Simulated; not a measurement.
# Thickness series of a Mo/GaN/ZrN junction

Wanted: T(E), the conductance and its decay constant for Mo/GaN/ZrN. The lower electrode is Mo bcc(001), the upper one ZrN rock salt(001); the barrier is GaN zinc blende(001) (Ga and N faces). In the first transport cell, after relaxation, the nearest pair of electrode and barrier is Mo–Ga at 2.81 Å, at a slant, at the lower face and Zr–N at 2.22 Å, at a slant, at the upper one. All share a net of side 3.184 Å, which strains the lower electrode by +1.1 %, the upper one by -2.1 % and the barrier by -1.0 %, against typed lattice constants near PBE's. The first steps treat the bulk electrodes alone.

Main program and level: unnamed code; PBE DFT, plane waves, PAW files, in the first sound run; inputs show where later runs differ.

**1. The structure**

Symmetry: I4/mmm, No. 139, tetragonal system. Conventional cell: a = 3.184 Å, b = 3.184 Å, c = 3.126 Å, α = 90.00°, β = 90.00°, γ = 90.00°. Nearest to Mo lie 8 Mo at 2.74 Å.

**2. Layer spacing of the electrode, 2 atoms, electrode Mo bcc(001)**

The electrode is held to the junction's net and relaxed along the normal; its spacing is used for the ideal lead layers.

input.yaml

```yaml
crystal:
  lattice:
    - [3.184, 0.0, 0.0]
    - [0.0, 3.184, 0.0]
    - [0.0, 0.0, 3.1262]
  atoms:
    - { symbol: Mo, position: [0.0, 0.0, 0.0] }
    - { symbol: Mo, position: [0.5, 0.5, 0.5] }
kpoints:
  mp_grid: { grid: [10, 10, 10] }
scf:
  occupations: { method: fermi_dirac, width: 0.1 }
  max_iter: 150
hamiltonian:
  xc: pbe
relax:
  f_tol: 0.01
  max_steps: 40
  cell: { fix: [a, b, angles] }
```

Started as:

```console
> dft run input.yaml --threads 4 --pin off --max-ram 10240MiB --backend cpu --events-out ev --progress --plain --runs-dir out
```

Numbers of over 12 decimals in the logs are rounded to 6 here.

The program printed:

```text
Engine: dft, aarch64-unknown-linux-gnu
Pseudopotentials: kind: paw
Pseudopotential: Mo, paw, valence charge 14, recommended cutoff 420 eV (normal), Mo.paw
Functional definition: PBE
  parameter kappa = 0.804
  parameter beta = 0.066725
  exchange = pbe_x(kappa = kappa, mu = beta*pi^2/3)
  correlation = pbe_c(beta = beta)
Crystal: 2 atoms, lattice volume = 31.693 Å³
Basis set: ecut = 420 eV, 619 PW (Γ), exchange–correlation on 48×48×48 points (8 copies of the dense FFT grid, shifted against one another)
Bands: 18, of which v1, the nominal top of the filled ones, is band 14 counted from 1 (13 counted from 0)
Symmetry: 32 space group operations
Space group: I4/mmm (ITA 139), of the structure as read, at distance tolerance 3.2e-5 Å
k-points: 126 of 1000
Non-local potential: Mo, projectors of the file, l = 0: 3, l = 1: 2, l = 2: 2, l = 3: 1
PAW form: soft (Blöchl's): semilocal exchange-correlation on the pseudo side does not see the compensation charge
PAW one-centre angular grid: Mo, 590 points (default); XC on 64 Gauss nodes
Initial density: superposition of atomic densities (neutral atoms: chi_scale 0, normalization atom), corrected by the library's trained network
Initial wavefunctions: pseudopotential atomic-orbital guess
Functional: x = pbe(κ = 0.804, μ = 0.219515), c = pbe(β = 0.066725)
SCF iter   1: F=—  HF=-9912.060120 eV  |F-HF|=—  |Δ(HF+E_count)|=         —  Δρ=2.39e-3  dr2=8.43e-4  ethr=1.77e-3  ⟨swp⟩=5.1  Hψ=10003  notcnv=0
preconditioner: auto → none  [metal: Δε(μ)=0.032 eV  Ē_g=4.553 eV  σ=0.100 eV  W_gap=0.08  n_scr=6 (ndim 8)  ℏωp=22.8 eV  f_vac=0.000  D(μ)=1.26/eV (n_scr^D=6)  sad-step TF]
SCF iter   2: F=—  HF=-9912.060311 eV  |F-HF|=—  |Δ(HF+E_count)|=   1.91e-4  Δρ=1.45e-3  dr2=3.15e-4  ethr=3.01e-6  ⟨swp⟩=2.1  Hψ=4323  notcnv=0
SCF iter   3: F=—  HF=-9912.060345 eV  |F-HF|=—  |Δ(HF+E_count)|=   3.36e-5  Δρ=3.50e-4  dr2=2.94e-5  ethr=1.13e-6  ⟨swp⟩=1.8  Hψ=3628  notcnv=0
SCF iter   4: F=—  HF=-9912.060335 eV  |F-HF|=—  |Δ(HF+E_count)|=   9.69e-6  Δρ=1.34e-4  dr2=1.99e-6  ethr=1.05e-7  ⟨swp⟩=2.9  Hψ=4102  notcnv=0
SCF iter   5: F=—  HF=-9912.060336 eV  |F-HF|=—  |Δ(HF+E_count)|=   1.01e-6  Δρ=3.60e-5  dr2=2.61e-7  ethr=7.12e-9  ⟨swp⟩=2.0  Hψ=4054  notcnv=0
SCF iter   6: F=-9912.060336 eV  HF=-9912.060336 eV  |F-HF|=2.18e-8  |Δ(HF+E_count)|=   1.01e-7  Δρ=1.21e-5  dr2=2.54e-8  ethr=3.57e-10  ⟨swp⟩=4.0  Hψ=7719  notcnv=0
SCF 1 converged in 6 iterations: F = -9912.060336 eV  dr2 = 2.54e-8
  greatest PAW one-centre occupation: 0.998 electrons in one spin orbital (limit 2), on the Mo atom at site 1 (counted from 0), in its partial waves of l = 0
relax step   1: F+E_penalty+E_count = -9912.06033604 eV  Δ(F+E_penalty+E_count) = +0.000e0 eV  max|allowed force component| = 4.585e-30 eV/Å  Δτ_max = 0.0000 Å  P = -1.032 GPa  Ω = 31.693 Å³  fix = [a, b, alpha, beta, gamma]  reactions: a -2.885, b -2.885 GPa  (6 SCF iters, dr2 threshold 1.00e-7 eV, accepted)
Crystal: 2 atoms, lattice volume = 32.321 Å³
Initial density: handed on by an earlier stage of this run
Initial wavefunctions: those handed on with the density
iter 1 solved again at ethr=1.89e-6 eV; its pass at ethr=3.10e-3 eV (dr2=5.29e-4 eV) is discarded
SCF iter   1: F=—  HF=-9912.052958 eV  |F-HF|=—  |Δ(HF+E_count)|=         —  Δρ=2.33e-3  dr2=5.29e-4  ethr=1.89e-6  ⟨swp⟩=2.0  Hψ=14473  notcnv=0
preconditioner: auto → none  [metal: Δε(μ)=0.089 eV  Ē_g=4.448 eV  σ=0.100 eV  W_gap=0.22  n_scr=6 (ndim 8)  ℏωp=22.6 eV  f_vac=0.000  D(μ)=1.28/eV (n_scr^D=6)]
SCF iter   2: F=—  HF=-9912.053056 eV  |F-HF|=—  |Δ(HF+E_count)|=   9.86e-5  Δρ=1.16e-3  dr2=1.30e-4  ethr=1.89e-6  ⟨swp⟩=1.0  Hψ=2268  notcnv=0
SCF iter   3: F=—  HF=-9912.053100 eV  |F-HF|=—  |Δ(HF+E_count)|=   4.36e-5  Δρ=5.87e-5  dr2=8.24e-7  ethr=4.66e-7  ⟨swp⟩=1.0  Hψ=2268  notcnv=0
iter 4 did not close the SCF: its close was put off for the readings that it lacked (scf_convergence_deferred on its scf_iter line)
SCF iter   4: F=-9912.053100 eV  HF=-9912.053100 eV  |F-HF|=2.70e-9  |Δ(HF+E_count)|=   1.46e-7  Δρ=1.50e-5  dr2=1.88e-8  ethr=2.94e-9  ⟨swp⟩=2.0  Hψ=3978  notcnv=0
iter 5 did not close the SCF: its close was put off for the readings that it lacked (scf_convergence_deferred on its scf_iter line)
SCF iter   5: F=-9912.053100 eV  HF=-9912.053100 eV  |F-HF|=4.87e-10  |Δ(HF+E_count)|=   4.55e-9  Δρ=3.44e-6  dr2=8.83e-10  ethr=6.70e-11  ⟨swp⟩=2.1  Hψ=3014  notcnv=0
SCF iter   6: F=-9912.053100 eV  HF=-9912.053100 eV  |F-HF|=1.82e-12  |Δ(HF+E_count)|=  5.78e-10  Δρ=2.92e-7  dr2=1.08e-11  ethr=3.15e-12  ⟨swp⟩=1.0  Hψ=7002  notcnv=0
SCF 2 converged in 6 iterations: F = -9912.053100 eV  dr2 = 1.08e-11
relax step   2: F+E_penalty+E_count = -9912.05309992 eV  Δ(F+E_penalty+E_count) = +7.236e-3 eV  max|allowed force component| = 1.597e-29 eV/Å  Δτ_max = 0.0000 Å  P = -5.840 GPa  Ω = 32.321 Å³  energy of the carried Pulay correction = -1.797e-4 eV  fix = [a, b, alpha, beta, gamma]  (6 SCF iters, dr2 threshold 2.00e-7 eV, rejected (line search))
Crystal: 2 atoms, lattice volume = 31.885 Å³
iter 1 solved again at ethr=8.74e-7 eV; its pass at ethr=3.10e-3 eV (dr2=2.45e-4 eV) is discarded
SCF iter   1: F=—  HF=-9912.061729 eV  |F-HF|=—  |Δ(HF+E_count)|=         —  Δρ=1.61e-3  dr2=2.48e-4  ethr=8.74e-7  ⟨swp⟩=2.1  Hψ=14427  notcnv=0
preconditioner: auto → none  [metal: Δε(μ)=0.045 eV  Ē_g=4.519 eV  σ=0.100 eV  W_gap=0.11  n_scr=6 (ndim 8)  ℏωp=22.8 eV  f_vac=0.000  D(μ)=1.26/eV (n_scr^D=6)]
SCF iter   2: F=—  HF=-9912.061776 eV  |F-HF|=—  |Δ(HF+E_count)|=   4.61e-5  Δρ=8.02e-4  dr2=6.13e-5  ethr=8.74e-7  ⟨swp⟩=1.0  Hψ=2268  notcnv=0
SCF iter   3: F=—  HF=-9912.061798 eV  |F-HF|=—  |Δ(HF+E_count)|=   2.28e-5  Δρ=3.67e-5  dr2=3.01e-7  ethr=2.19e-7  ⟨swp⟩=1.0  Hψ=2268  notcnv=0
SCF iter   4: F=—  HF=-9912.061798 eV  |F-HF|=—  |Δ(HF+E_count)|=   5.22e-7  Δρ=1.12e-5  dr2=9.77e-9  ethr=1.08e-9  ⟨swp⟩=2.0  Hψ=3997  notcnv=0
SCF iter   5: F=—  HF=-9912.061798 eV  |F-HF|=—  |Δ(HF+E_count)|=   2.51e-9  Δρ=2.01e-6  dr2=3.37e-10  ethr=3.49e-11  ⟨swp⟩=2.1  Hψ=3024  notcnv=0
SCF iter   6: F=-9912.061798 eV  HF=-9912.061798 eV  |F-HF|=5.46e-12  |Δ(HF+E_count)|=  1.96e-10  Δρ=2.24e-7  dr2=6.03e-12  ethr=1.00e-12  ⟨swp⟩=5.1  Hψ=10105  notcnv=0
SCF 3 converged in 6 iterations: F = -9912.061798 eV  dr2 = 6.03e-12
relax step   3: F+E_penalty+E_count = -9912.06179785 eV  Δ(F+E_penalty+E_count) = -1.462e-3 eV  max|allowed force component| = 3.106e-30 eV/Å  Δτ_max = 0.0000 Å  P = -2.562 GPa  Ω = 31.885 Å³  energy of the carried Pulay correction = -5.520e-5 eV  fix = [a, b, alpha, beta, gamma]  reactions: a -3.784, b -3.784 GPa  (6 SCF iters, accepted)
[...]
relax step   4: F+E_penalty+E_count = -9912.06180331 eV  Δ(F+E_penalty+E_count) = -5.465e-6 eV  max|allowed force component| = 1.893e-29 eV/Å  Δτ_max = 0.0000 Å  P = -2.497 GPa  Ω = 31.876 Å³  energy of the carried Pulay correction = -5.281e-5 eV  fix = [a, b, alpha, beta, gamma]  reactions: a -3.745, b -3.745 GPa  (6 SCF iters, dr2 threshold 3.52e-8 eV, accepted)
Initial wavefunctions: pseudopotential atomic-orbital guess (no wavefunctions were taken with the density)
iter 1 solved again at ethr=4.63e-8 eV; its pass at ethr=3.10e-3 eV (dr2=1.30e-5 eV) is discarded
SCF iter   1: F=—  HF=-9912.061849 eV  |F-HF|=—  |Δ(HF+E_count)|=         —  Δρ=4.59e-5  dr2=2.48e-8  ethr=4.63e-8  ⟨swp⟩=3.0  Hψ=16360  notcnv=0
SCF iter   2: F=—  HF=-9912.061855 eV  |F-HF|=—  |Δ(HF+E_count)|=   5.19e-6  Δρ=2.27e-5  dr2=5.33e-9  ethr=8.85e-11  ⟨swp⟩=2.1  Hψ=3800  notcnv=0
SCF iter   3: F=—  HF=-9912.061855 eV  |F-HF|=—  |Δ(HF+E_count)|=   2.35e-7  Δρ=1.60e-6  dr2=1.03e-10  ethr=1.90e-11  ⟨swp⟩=2.3  Hψ=3666  notcnv=0
iter 4 did not close the SCF: its close was put off for the readings that it lacked (scf_convergence_deferred on its scf_iter line)
SCF iter   4: F=-9912.061855 eV  HF=-9912.061855 eV  |F-HF|=1.27e-11  |Δ(HF+E_count)|=   1.05e-9  Δρ=2.29e-7  dr2=2.18e-12  ethr=1.00e-12  ⟨swp⟩=2.6  Hψ=3797  notcnv=0
iter 5 did not close the SCF: its close was put off for the readings that it lacked (scf_convergence_deferred on its scf_iter line)
SCF iter   5: F=-9912.061855 eV  HF=-9912.061855 eV  |F-HF|=0.00e0  |Δ(HF+E_count)|=  1.64e-11  Δρ=2.98e-8  dr2=7.86e-14  ethr=1.00e-12  ⟨swp⟩=1.0  Hψ=2268  notcnv=0
iter 6 did not close the SCF: its close was put off for the readings that it lacked (scf_convergence_deferred on its scf_iter line)
SCF iter   6: F=-9912.061855 eV  HF=-9912.061855 eV  |F-HF|=1.82e-12  |Δ(HF+E_count)|=    0.00e0  Δρ=3.29e-9  dr2=1.01e-15  ethr=1.00e-12  ⟨swp⟩=1.0  Hψ=2268  notcnv=0
iter 7 did not close the SCF: its close was put off for the readings that it lacked (scf_convergence_deferred on its scf_iter line)
SCF iter   7: F=-9912.061855 eV  HF=-9912.061855 eV  |F-HF|=0.00e0  |Δ(HF+E_count)|=  3.64e-12  Δρ=6.56e-10  dr2=8.59e-17  ethr=1.00e-12  ⟨swp⟩=1.0  Hψ=2268  notcnv=0
SCF iter   8: F=-9912.061855 eV  HF=-9912.061855 eV  |F-HF|=1.82e-12  |Δ(HF+E_count)|=    0.00e0  Δρ=1.84e-10  dr2=5.34e-18  ethr=1.00e-12  ⟨swp⟩=1.0  Hψ=5042  notcnv=0
SCF 5 converged in 8 iterations: F = -9912.061855 eV  dr2 = 5.34e-18
relax step   5: F+E_penalty+E_count = -9912.06185487 eV  Δ(F+E_penalty+E_count) = -5.156e-5 eV  max|allowed force component| = 6.587e-29 eV/Å  Δτ_max = 0.0000 Å  P = -2.498 GPa  Ω = 31.876 Å³  fix = [a, b, alpha, beta, gamma]  reactions: a -3.746, b -3.746 GPa  stress off target by 4.27e-4 GPa on what of the cell is left free  SCF on the basis re-selected at this cell (its energy is not comparable with the rows above)  (8 SCF iters)
basis re-selected at this cell: Δ(F+E_penalty+E_count) = -5.156e-5 eV, ΔP = -0.001 GPa vs the last step (what re-selecting the basis moved, of the pressure what is left beyond the Pulay correction that the steps carried, after the strain that the cell walked since its last selection, with what the two solves' SCF thresholds leave and, on support functions, any second-order correction that the steps lacked; it is no m [...]
SCF converged after 8 iterations
Free energy (F): -9912.061855 eV
Harris-Foulkes:  -9912.061855 eV  (|F-HF|=1.82e-12)
Internal energy: -9912.019671 eV  (E = F + TS)
E sigma→0 (E₀):  -9912.040763 eV
Entropy (-TS):   -0.042184 eV (-21.092 meV/atom)
Fermi energy:    20.658623 eV
--- Per-component energies (eV) ---
  E_band       = -122.215886
  E_kinetic    = 880.475112
  E_local      = -1595.839531  (includes V_loc(G=0)·N_el)
  E_nonlocal   = 285.054135
  E_hartree    = 526.648629
  E_xc         = -366.694783
  E_vxc        = -457.634482  (∫ρ·V_xc dr)
  E_paw        = -6402.291177  (= ΣΔE_a)
  E_vpaw       = -287.568464  (= ΣTr[D̂ρ^β])
  E_aug_tail   = 0.000085  (compensation charges beyond the density's cutoff)
  E_ewald      = -3239.372141
  E_smearing   = -0.042184  (= −TS)
  E_closure    = 0.000000  (closes the sum)
  Σ components = -9912.061855   (vs F -9912.061855, Δ=0.00e0)
--- Forces (eV/Å), atoms counted from 1 ---
  atom   1  Mo    -0.00000000    -0.00000000     0.00000000
  atom   2  Mo     0.00000000    -0.00000000     0.00000000
  max |Σ_I F_I| component: 8.28e-29 eV/Å
--- Stress (GPa, compression-positive) ---
       -3.746375      -0.000000       0.000000
       -0.000000      -3.746375       0.000000
        0.000000       0.000000      -0.000427
  P = ⅓ Tr σ = -2.4977 GPa (-24.977 kbar)
--- Band table (eV; the first three rows and the last of 126) ---
  k-point 0: bands = [... 10 lower, 15.3637, 19.2166, 19.3582, 19.3582, 22.1685, 22.3502, 24.4907, 24.4907]
  k-point 1: bands = [... 10 lower, 15.5545, 19.3139, 19.3361, 19.3361, 22.0653, 22.2800, 23.8894, 23.8894]
  k-point 2: bands = [... 10 lower, 16.0677, 19.3050, 19.3050, 19.6022, 21.3067, 22.5955, 22.7284, 22.7284]
  k-point 125: bands = [... 10 lower, 18.0324, 18.0324, 18.1051, 18.1051, 22.9637, 22.9637, 23.0593, 23.0593]
--- Relaxed structure (4 steps of the walk, 3 accepted, 1 SCFs on fresh bases) ---
  F+E_penalty+E_count = -9912.06185487 eV   max|allowed force component| = 6.587e-29 eV/Å   (the final SCF, on the basis selected at the relaxed cell)
  cell:  # Å, volume = 31.8762 Å³
    - [3.184, 0, 0.0]
    - [0, 3.184, 0.0]
    - [0.0, 0.0, 3.144276]
  atoms:
    - { symbol: Mo, position: [0.0, 0.0, 0.0] }
    - { symbol: Mo, position: [0.500000, 0.500000, 0.5] }
```

It took 5.3 s on 4 threads of Arm Neoverse V1, shared host; peak memory 0.37 GiB.

Relaxation path:

```tsv
step	energy less that of the first step (eV)	largest force component (eV/Å)	pressure (GPa)	volume (Å³)
1	0.0000	0.0000	-1.03	31.69
2	0.0072	0.0000	-5.84	32.32
3	-0.0015	0.0000	-2.56	31.88
4	-0.0015	0.0000	-2.50	31.88
5*	-0.0015	0.0000	-2.50	31.88
```

Relaxation steps marked * repeat the geometry before them on a plane-wave basis chosen anew for their cell, so energy and pressure can jump there. Relaxation step 2 was tried and not accepted.

Forces are held to the 32 operations that the run works with; a distortion that breaks them can't arise in this run.

```tsv
conventional cell, symmetrised	before	after	change
a (Å)	3.184	3.184	+0.0 %
b (Å)	3.184	3.184	+0.0 %
c (Å)	3.126	3.144	+0.6 %
volume (Å³/atom)	15.85	15.94	+0.6 %
```

The relaxed structure:

```xyz
2
Lattice="3.1840 0.0000 0.0000 0.0000 3.1840 0.0000 0.0000 0.0000 3.1443" Properties=species:S:1:pos:R:3 pbc="T T T"
Mo    0.0000    0.0000    0.0000
Mo    1.5920    1.5920    1.5721
```

This step gave:

```
free energy  : -9912.0619 eV
Fermi energy : 20.66 eV
pressure     : -2.498 GPa
```

(Part 1 of 6 ends here.)

[Logs are printed without paths, hosts, clocks, repeated set-up lines and the standing remarks that a program may print on its own settings, such as how far it seeks lower states.]

[Hosts, paths, dates, database ids (printed as entryN), source tags and the programs' standing remarks are cut or masked in the printed files.]
